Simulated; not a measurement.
## Ir(111) / 2 × (2 Rh(111), 2 Ir(111)) / Ir(111): do interface resistances add?

Do coherent reflections add up in Ir(111) / 2 × (2 Rh(111), 2 Ir(111)) / Ir(111)?

Program: an electronic-structure code. Level of theory: plane-wave DFT, PBE, PAW files; ballistic transport by layer matching (Landauer), zero bias; PAW set soft_1, in the first sound run; inputs show where later runs differ. Results are calculated unless marked as measured.

This is a report of a sequence of runs, with most program output left out.

## 1. Set-up

The cell holds 15 atoms: 11 Ir and 4 Rh. Cell: a = 2.715 Å, b = 2.715 Å, c = 33.001 Å, α = 90.0°, β = 90.0°, γ = 120.0°. It derives from Ir and Rh. Regions: lead, 9 atoms (9 Ir); films, 6 atoms (4 Rh and 2 Ir). The structure is stacked along c, and the current runs across the ab planes.

## 2. With 2 films

The film is laid into the lead at the lead's in-plane lattice, and the cell closes on the lead's own image. The mesh across the current, 30×30, is finer than the density's, because channels open and close sharply across the zone. Energies from -1 to 1 eV in steps of 0.036 eV cover the slope of the Fermi function at 300 K, so the program can form a conductance.

Contents of input.yaml:

```yaml
crystal:
  lattice:
    - [2.7148657757, 0.0, 0.0]
    - [-1.3574328878, 2.3511427296, 0.0]
    - [0.0, 0.0, 33.0010558556]
  atoms:
    - { symbol: Ir, position: [0.0, 0.0, 0.0335849652] }
    - { symbol: Ir, position: [0.3333333333, 0.6666666667, 0.1007548955] }
    - { symbol: Ir, position: [0.6666666667, 0.3333333333, 0.1679248259] }
    - { symbol: Ir, position: [0.0, 0.0, 0.2350947562] }
    - { symbol: Rh, position: [0.3333333333, 0.6666666667, 0.3013210672] }
    - { symbol: Rh, position: [0.6666666667, 0.3333333333, 0.3666037587] }
    - { symbol: Ir, position: [0.0, 0.0, 0.4328300696] }
    - { symbol: Ir, position: [0.3333333333, 0.6666666667, 0.5] }
    - { symbol: Rh, position: [0.6666666667, 0.3333333333, 0.5662263109] }
    - { symbol: Rh, position: [0.0, 0.0, 0.6315090025] }
    - { symbol: Ir, position: [0.3333333333, 0.6666666667, 0.6977353134] }
    - { symbol: Ir, position: [0.6666666667, 0.3333333333, 0.7649052438] }
    - { symbol: Ir, position: [0.0, 0.0, 0.8320751741] }
    - { symbol: Ir, position: [0.3333333333, 0.6666666667, 0.8992451045] }
    - { symbol: Ir, position: [0.6666666667, 0.3333333333, 0.9664150348] }
kpoints:
  mp_grid: { grid: [16, 16, 1] }
hamiltonian:
  xc: pbe
  pseudopotentials: { kind: paw, paw: { folder: soft_1 } }
scf:
  occupations: { method: fermi_dirac, width: 0.1 }
output:
  transmission: { leads: [[0, 1]], kmesh: [30, 30], e_range: [-1.0, 1.0], de: 0.036 }
  write_potential: true
  write_density: true
  volumetric_format: npy
  elf: true
```

Command:

```console
$ dft run input.yaml --threads 4 --pin off --max-ram 8192MiB --backend cpu --events-out ev --progress --plain --runs-dir out
```

The job ended after 2.5 min (4 threads of Arm Neoverse V2, shared host; peak memory 1.3 GiB).

Numbers from this step:

```yaml
free_energy: -156917.0773 eV
energy_at_zero_smearing: -156916.8078 eV
fermi_energy: 24.89 eV
cell_area: 6.383 Å²
step_of_the_lead_s_potential: 0.5 meV
ballistic_conductance_of_the_lead: 1.93e15 S/m²
estimated_errors_of_the_lead_s_conductance: 0, 6.1, 0.1 % (band edges, k-mesh, distance from neutral)
lead_conductance_per_cell: 1.588 G₀
conductance_of_the_junction: 1.66e15 S/m²
junction_conductance_per_cell: 1.366 G₀
estimated_errors_of_the_junction_s_conductance: 0.3, 0.7, 4.6, 0.2, 0.2 % (energy step, band edges, k-mesh, leads' steps, distance from neutral)
area_resistance_that_the_stack_adds_contact_term_taken_off_spin_by_spin: 0.08422 fΩ m²
```

Per spin. Table of transmission, zone mean by energy, zero at the Fermi level:

energy (eV), transmission, zone mean and a bar from the least value:
```
   -1.000       1.31 ########################
   -0.892       1.31 ########################
   -0.820       1.31 ########################
   -0.712       1.33 #########################
   -0.640       1.38 ############################
   -0.532       1.42 ##############################
   -0.496       1.43 ##############################
   -0.424       1.36 ##########################
   -0.352       1.36 ##########################
   -0.244       1.39 ############################
   -0.208       1.42 ##############################
   -0.136       1.41 #############################
   -0.064       1.40 ############################
    0.008       1.36 ##########################
    0.044       1.34 #########################
    0.116       1.36 ##########################
    0.224       1.34 #########################
    0.332       1.33 #########################
    0.404       1.36 ##########################
    0.512       1.32 ########################
    0.620       1.35 ##########################
    0.656       1.37 ###########################
    0.692       1.31 ########################
    0.800       1.16 ################
    0.872       0.98 #######
    0.980       0.84
```

Per spin. Open channels, zone mean, lead against energy, zero at the Fermi level:

| energy (eV) | open channels, zone mean, lead |
| --- | --- |
| -1.000 | 1.55 |
| -0.928 | 1.48 |
| -0.856 | 1.47 |
| -0.784 | 1.45 |
| -0.712 | 1.47 |
| -0.676 | 1.51 |
| -0.604 | 1.53 |
| -0.532 | 1.55 |
| -0.460 | 1.54 |
| -0.388 | 1.46 |
| -0.316 | 1.48 |
| -0.244 | 1.51 |
| -0.172 | 1.55 |
| -0.100 | 1.59 |
| -0.028 | 1.59 |
| 0.008 | 1.59 |
| 0.080 | 1.62 |
| 0.152 | 1.67 |
| 0.224 | 1.64 |
| 0.296 | 1.66 |
| 0.368 | 1.74 |
| 0.440 | 1.78 |
| 0.512 | 1.85 |
| 0.584 | 2.03 |
| 0.656 | 2.06 |
| 0.692 | 2.01 |
| 0.764 | 1.98 |
| 0.836 | 1.80 |
| 0.908 | 1.70 |
| 0.980 | 1.54 |

Transmission over k1 and k2. At 0.0080 eV from the Fermi level.

Values, 12 rows by 16 columns, each cell a mean:
```
1.45 1.33 1.50 1.10 1.00 1.00 1.36 1.36 1.61 1.09 0.72 0.72 0.94 0.93 0.61 0.91
1.23 1.54 1.74 1.44 1.41 1.44 1.17 1.62 1.64 1.50 1.14 0.80 1.05 0.79 0.92 0.83
0.99 1.02 1.34 1.87 1.84 1.74 1.73 1.83 1.92 1.32 1.13 0.99 0.95 0.97 1.03 0.94
0.98 1.00 1.65 1.57 1.78 1.76 1.72 1.75 1.79 1.70 1.46 1.39 0.99 0.95 0.51 0.74
1.23 1.34 1.28 1.60 1.72 1.72 1.72 1.72 1.71 1.72 1.72 1.50 1.25 1.36 1.18 0.95
1.60 1.42 1.69 1.90 1.81 1.75 1.71 1.61 1.54 1.70 1.74 1.80 1.85 1.76 1.32 1.71
1.41 1.15 1.57 1.52 1.68 1.76 1.72 1.72 1.62 1.69 1.73 1.74 1.80 1.67 1.43 1.39
1.06 0.55 1.19 1.04 1.37 1.48 1.72 1.74 1.73 1.72 1.73 1.74 1.73 1.27 1.43 1.15
0.97 0.79 0.94 0.96 0.99 1.35 1.35 1.82 1.82 1.74 1.73 1.79 1.83 1.42 1.41 1.00
0.96 0.93 0.89 0.87 0.95 0.98 1.23 1.62 1.92 1.65 1.35 1.38 1.77 1.82 1.28 1.16
1.06 0.52 0.98 1.00 0.93 0.54 1.17 1.33 1.54 1.31 1.47 1.53 1.13 1.49 1.48 1.37
1.57 0.88 1.06 0.96 0.96 0.88 0.97 1.60 1.67 1.26 1.20 0.99 0.99 1.17 1.20 1.67
```
Columns: k1 (b1) from -0.5 to 0.467; rows upwards: k2 (b2) from -0.5 to 0.467.

Open channels over k1 and k2. At 0.0080 eV from the Fermi level.

Values, 12 rows by 16 columns, each cell a mean:
```
1.80 1.48 1.73 1.23 1.00 1.00 1.57 1.60 1.80 1.48 0.80 0.77 1.00 1.00 0.67 1.12
1.40 1.77 2.40 1.73 2.01 1.80 1.89 1.81 2.23 1.80 1.25 0.85 1.21 0.84 1.04 0.91
1.00 1.16 1.81 2.00 2.00 2.00 2.00 2.00 2.00 1.79 1.35 1.00 1.00 1.05 1.16 1.00
1.00 1.00 2.13 1.84 2.00 2.00 2.00 2.00 2.00 2.00 1.83 1.59 1.00 1.00 0.55 0.81
1.51 1.59 1.92 1.92 2.00 2.00 2.00 2.00 2.00 2.00 2.00 1.89 1.77 1.59 1.41 1.20
1.91 1.61 2.27 2.00 2.00 2.00 2.00 2.00 2.00 2.00 2.00 2.00 1.96 2.04 1.79 2.00
1.80 1.48 1.87 1.79 2.00 2.00 2.00 2.00 2.00 2.00 2.00 2.00 2.00 1.95 1.81 1.60
1.21 0.63 1.33 1.20 1.79 1.79 2.00 2.00 2.00 2.00 2.00 2.00 2.00 1.68 1.84 1.20
1.00 0.84 1.05 1.00 1.00 1.53 1.92 2.00 2.00 2.00 2.00 2.00 2.00 1.89 1.72 1.00
1.00 1.00 0.97 0.92 1.00 1.00 1.57 1.81 2.00 2.00 1.65 1.71 2.00 1.95 1.69 1.19
1.32 0.55 1.13 1.11 1.03 0.60 1.41 1.60 2.12 1.77 1.83 1.80 1.51 1.91 1.97 1.60
1.91 1.19 1.19 1.00 1.00 0.95 1.23 2.00 1.91 1.61 1.29 1.00 1.00 1.24 1.47 2.00
```
Columns: k1 (b1) from -0.5 to 0.467; rows upwards: k2 (b2) from -0.5 to 0.467.

Electrostatic potential energy in the ca plane at fractional y = 0.000, with atoms of Ir and Rh within 0.2 Å of it. With pseudopotentials it is smooth inside the atoms' cores, unlike the true potential.

Values in eV, 5 rows by 16 columns, each cell a mean:
```
-40  12  22  25  23  23 -17 -29  22  24  26  24  16 -39  -2  23
  4  21   7  20  10  16  14   9  20  10  22   9  22   5  18  11
 20  23  -3  16   2  11  23  21  18   1  20  -1  22  20  23   3
-13  19  14  22  16  19   3  -5  22  17  24  16  21 -12  12  16
-46   9  24  26  25  24 -23 -36  22  25  27  25  14 -44  -7  24
```
Columns run along c (16.0 Å, from fractional 0.03 to 0.51 of the cell; values clipped at the 3rd and 97th percentile), rows up along a (2.7 Å). Atoms in or near the plane, at fractional coordinates: Ir at (0.03, 0.00), Ir at (0.24, 0.00), Ir at (0.43, 0.00).

ELF in the ca plane at fractional y = 0.000, with atoms of Ir and Rh within 0.2 Å of it. It is the smooth field of the valence electrons, not physical close to the nuclei.

Ten even steps from '0' (0.15) to '9' (0.57), each cell a mean:
```
98952333210123332798973321110111233698973333
99743323222233233589853211111111123489853323
44333345333345433345432134312134312345433345
44332476434357632334431256422246621334332357
33333366434346533333332145412135412233323356
77533234322233333467643212211122223367643333
99943333211123333699963311111111133699963333
87952333200123332796873322110112233796873333
```
Columns run along c (16.0 Å, from fractional 0.03 to 0.51 of the cell), rows up along a (2.7 Å). Atoms in or near the plane, at fractional coordinates: Ir at (0.03, 0.00), Ir at (0.24, 0.00), Ir at (0.43, 0.00).

Valence density in the ca plane at fractional y = 0.000, with atoms of Ir and Rh within 0.2 Å of it. It is the smooth field of the valence electrons, not physical close to the nuclei.

Values in e/Å³, 5 rows by 16 columns, each cell a mean:
```
6.5 0.9 0.4 0.3 0.4 0.4 3.5 5.0 0.4 0.3 0.2 0.3 0.7 6.2 2.0 0.4
1.3 0.4 1.0 0.5 0.9 0.7 0.8 1.1 0.5 0.9 0.4 0.9 0.4 1.3 0.6 0.9
0.5 0.4 1.5 0.6 1.3 0.9 0.4 0.4 0.6 1.3 0.5 1.4 0.4 0.5 0.4 1.3
2.8 0.5 0.7 0.4 0.6 0.5 1.5 2.1 0.4 0.6 0.3 0.6 0.5 2.6 0.9 0.6
8.0 1.1 0.3 0.2 0.3 0.4 4.4 6.2 0.4 0.3 0.2 0.3 0.8 7.7 2.6 0.3
```
Columns run along c (16.0 Å, from fractional 0.03 to 0.51 of the cell), rows up along a (2.7 Å). Atoms in or near the plane, at fractional coordinates: Ir at (0.03, 0.00), Ir at (0.24, 0.00), Ir at (0.43, 0.00).

The lead's potential steps by 0.5 meV from period to period, small in itself. The program estimates the junction's conductance to 4.6 % from the k-mesh, 0.2 % from the leads' distance from neutral and 0.2 % from their steps.

By hand: 1/G − 1/G_lead = 1/1.659 − 1/1.928 = 0.0842 fΩ m² with G in 10¹⁵ S/m².

## 3. With 3 films, bilayers 3

The stack now holds 3 films; the k-mesh follows the cell, and the energies span -0.27 to 0.27 eV.

System of this step: Ir(111) / 3 × (2 Rh(111), 2 Ir(111)) / Ir(111). The cell holds 18 atoms: 12 Ir and 6 Rh. Cell: a = 2.715 Å, b = 2.715 Å, c = 39.527 Å, α = 90.0°, β = 90.0°, γ = 120.0°. It derives from Ir and Rh. Regions: lead, 8 atoms (8 Ir); films, 10 atoms (6 Rh and 4 Ir). The structure is stacked along c, and the current runs across the ab planes.

Contents of input.yaml:

```yaml
crystal:
  lattice:
    - [2.7148657757, 0.0, 0.0]
    - [-1.3574328878, 2.3511427296, 0.0]
    - [0.0, 0.0, 39.5265299776]
  atoms:
    - { symbol: Ir, position: [0.0, 0.0, 0.0280403899] }
    - { symbol: Ir, position: [0.3333333333, 0.6666666667, 0.0841211697] }
    - { symbol: Ir, position: [0.6666666667, 0.3333333333, 0.1402019495] }
    - { symbol: Ir, position: [0.0, 0.0, 0.1962827293] }
    - { symbol: Rh, position: [0.3333333333, 0.6666666667, 0.2515756727] }
    - { symbol: Rh, position: [0.6666666667, 0.3333333333, 0.3060807798] }
    - { symbol: Ir, position: [0.0, 0.0, 0.3613737232] }
    - { symbol: Ir, position: [0.3333333333, 0.6666666667, 0.417454503] }
    - { symbol: Rh, position: [0.6666666667, 0.3333333333, 0.4727474465] }
    - { symbol: Rh, position: [0.0, 0.0, 0.5272525535] }
    - { symbol: Ir, position: [0.3333333333, 0.6666666667, 0.582545497] }
    - { symbol: Ir, position: [0.6666666667, 0.3333333333, 0.6386262768] }
    - { symbol: Rh, position: [0.0, 0.0, 0.6939192202] }
    - { symbol: Rh, position: [0.3333333333, 0.6666666667, 0.7484243273] }
    - { symbol: Ir, position: [0.6666666667, 0.3333333333, 0.8037172707] }
    - { symbol: Ir, position: [0.0, 0.0, 0.8597980505] }
    - { symbol: Ir, position: [0.3333333333, 0.6666666667, 0.9158788303] }
    - { symbol: Ir, position: [0.6666666667, 0.3333333333, 0.9719596101] }
kpoints:
  mp_grid: { grid: [16, 16, 1] }
hamiltonian:
  xc: pbe
  pseudopotentials: { kind: paw, paw: { folder: soft_1 } }
scf:
  occupations: { method: fermi_dirac, width: 0.1 }
output:
  transmission:
    leads: [[0, 1]]
    kmesh: [30, 30]
    e_range: [-0.27, 0.27]
    de: 0.036
  write_potential: true
  write_density: true
  volumetric_format: npy
```

Run time: 89 s. Hardware: 4 threads; peak memory 1.7 GiB; 5.1 min of CPU time.

This step gave:

| Item | Value |
| --- | --- |
| free energy | -181659.8677 eV |
| energy at zero smearing | -181659.5401 eV |
| Fermi energy | 24.67 eV |
| step of the lead's potential | 3.2 meV |
| estimated errors of the lead's conductance | 0, 6.1, 0 % (band edges, k-mesh, distance from neutral) |
| conductance of the junction | 1.57e15 S/m² |
| junction conductance per cell | 1.293 G₀ |
| estimated errors of the junction's conductance | 0.1, 0.1, 4.6, 2, 0.2 % (energy step, band edges, k-mesh, leads' steps, distance from neutral) |
| area resistance that the stack adds (contact term taken off, spin by spin) | 0.1183 fΩ m² |

Per spin. The transmission, zone mean by energy, zero at the Fermi level:

| energy (eV) | transmission, zone mean |
| --- | --- |
| -0.270 | 1.34 |
| -0.234 | 1.36 |
| -0.198 | 1.38 |
| -0.162 | 1.37 |
| -0.126 | 1.35 |
| -0.090 | 1.34 |
| -0.054 | 1.33 |
| -0.018 | 1.30 |
| 0.018 | 1.28 |
| 0.054 | 1.26 |
| 0.090 | 1.26 |
| 0.126 | 1.28 |
| 0.162 | 1.25 |
| 0.198 | 1.26 |
| 0.234 | 1.27 |
| 0.270 | 1.31 |

The conductance of the junction is 1.6e15 S/m², 5.4 % under the 1.7e15 S/m² of the last finished run, no more than the error estimates, leads' steps apart, of 4.6 and 4.6 % together.

## 4. With 4 films, bilayers 4

The stack now holds 4 films; the k-mesh follows the cell, and the energies span -0.27 to 0.27 eV.

System of this step: Ir(111) / 4 × (2 Rh(111), 2 Ir(111)) / Ir(111). The cell holds 24 atoms: 16 Ir and 8 Rh. Cell: a = 2.715 Å, b = 2.715 Å, c = 52.702 Å, α = 90.0°, β = 90.0°, γ = 120.0°. It derives from Ir and Rh. Regions: lead, 10 atoms (10 Ir); films, 14 atoms (8 Rh and 6 Ir). The structure is stacked along c, and the current runs across the ab planes.

Contents of input.yaml:

```yaml
crystal:
  lattice:
    - [2.7148657757, 0.0, 0.0]
    - [-1.3574328878, 2.3511427296, 0.0]
    - [0.0, 0.0, 52.7020399701]
  atoms:
    - { symbol: Ir, position: [0.0, 0.0, 0.0210302924] }
    - { symbol: Ir, position: [0.3333333333, 0.6666666667, 0.0630908773] }
    - { symbol: Ir, position: [0.6666666667, 0.3333333333, 0.1051514621] }
    - { symbol: Ir, position: [0.0, 0.0, 0.1472120469] }
    - { symbol: Rh, position: [0.3333333333, 0.6666666667, 0.1886817545] }
    - { symbol: Rh, position: [0.6666666667, 0.3333333333, 0.2295605848] }
    - { symbol: Ir, position: [0.0, 0.0, 0.2710302924] }
    - { symbol: Ir, position: [0.3333333333, 0.6666666667, 0.3130908773] }
    - { symbol: Rh, position: [0.6666666667, 0.3333333333, 0.3545605848] }
    - { symbol: Rh, position: [0.0, 0.0, 0.3954394152] }
    - { symbol: Ir, position: [0.3333333333, 0.6666666667, 0.4369091227] }
    - { symbol: Ir, position: [0.6666666667, 0.3333333333, 0.4789697076] }
    - { symbol: Rh, position: [0.0, 0.0, 0.5204394152] }
    - { symbol: Rh, position: [0.3333333333, 0.6666666667, 0.5613182455] }
    - { symbol: Ir, position: [0.6666666667, 0.3333333333, 0.6027879531] }
    - { symbol: Ir, position: [0.0, 0.0, 0.6448485379] }
    - { symbol: Rh, position: [0.3333333333, 0.6666666667, 0.6863182455] }
    - { symbol: Rh, position: [0.6666666667, 0.3333333333, 0.7271970758] }
    - { symbol: Ir, position: [0.0, 0.0, 0.7686667834] }
    - { symbol: Ir, position: [0.3333333333, 0.6666666667, 0.8107273682] }
    - { symbol: Ir, position: [0.6666666667, 0.3333333333, 0.8527879531] }
    - { symbol: Ir, position: [0.0, 0.0, 0.8948485379] }
    - { symbol: Ir, position: [0.3333333333, 0.6666666667, 0.9369091227] }
    - { symbol: Ir, position: [0.6666666667, 0.3333333333, 0.9789697076] }
kpoints:
  mp_grid: { grid: [16, 16, 1] }
hamiltonian:
  xc: pbe
  pseudopotentials: { kind: paw, paw: { folder: soft_1 } }
scf:
  occupations: { method: fermi_dirac, width: 0.1 }
output:
  transmission:
    leads: [[0, 1]]
    kmesh: [30, 30]
    e_range: [-0.27, 0.27]
    de: 0.036
  write_potential: true
  write_density: true
  volumetric_format: npy
```

It took 2.3 min on 4 threads; peak memory 2.7 GiB; 8.1 min of CPU time.

Numbers from this step:

| Item | Value |
| --- | --- |
| free energy | -242213.1492 eV |
| energy at zero smearing | -242212.7100 eV |
| step of the lead's potential | 1.6 meV |
| lead conductance per cell | 1.589 G₀ |
| conductance of the junction | 1.49e15 S/m² |
| junction conductance per cell | 1.227 G₀ |
| estimated errors of the junction's conductance | 0.4, 2.2, 4.6, 1.4, 0.1 % (energy step, band edges, k-mesh, leads' steps, distance from neutral) |
| area resistance that the stack adds (contact term taken off, spin by spin) | 0.1531 fΩ m² |

Per spin. Table of transmission, zone mean by energy, zero at the Fermi level:

| energy (eV) | transmission, zone mean |
| --- | --- |
| -0.270 | 1.33 |
| -0.234 | 1.33 |
| -0.198 | 1.36 |
| -0.162 | 1.33 |
| -0.126 | 1.29 |
| -0.090 | 1.28 |
| -0.054 | 1.26 |
| -0.018 | 1.23 |
| 0.018 | 1.21 |
| 0.054 | 1.20 |
| 0.090 | 1.21 |
| 0.126 | 1.25 |
| 0.162 | 1.22 |
| 0.198 | 1.27 |
| 0.234 | 1.24 |
| 0.270 | 1.27 |

The conductance of the junction is 1.5e15 S/m², 5.2 % under the 1.6e15 S/m² of the last finished run, no more than the error estimates, leads' steps apart, of 4.6 and 4.6 % together.

[end of part 1 of 2]

[Logs are printed without paths, hosts, clocks, repeated set-up lines and the standing remarks that a program may print on its own settings, such as how far it seeks lower states.]

[Hosts, paths, dates, database ids (printed as entryN), source tags and the programs' standing remarks are cut or masked in the printed files.]
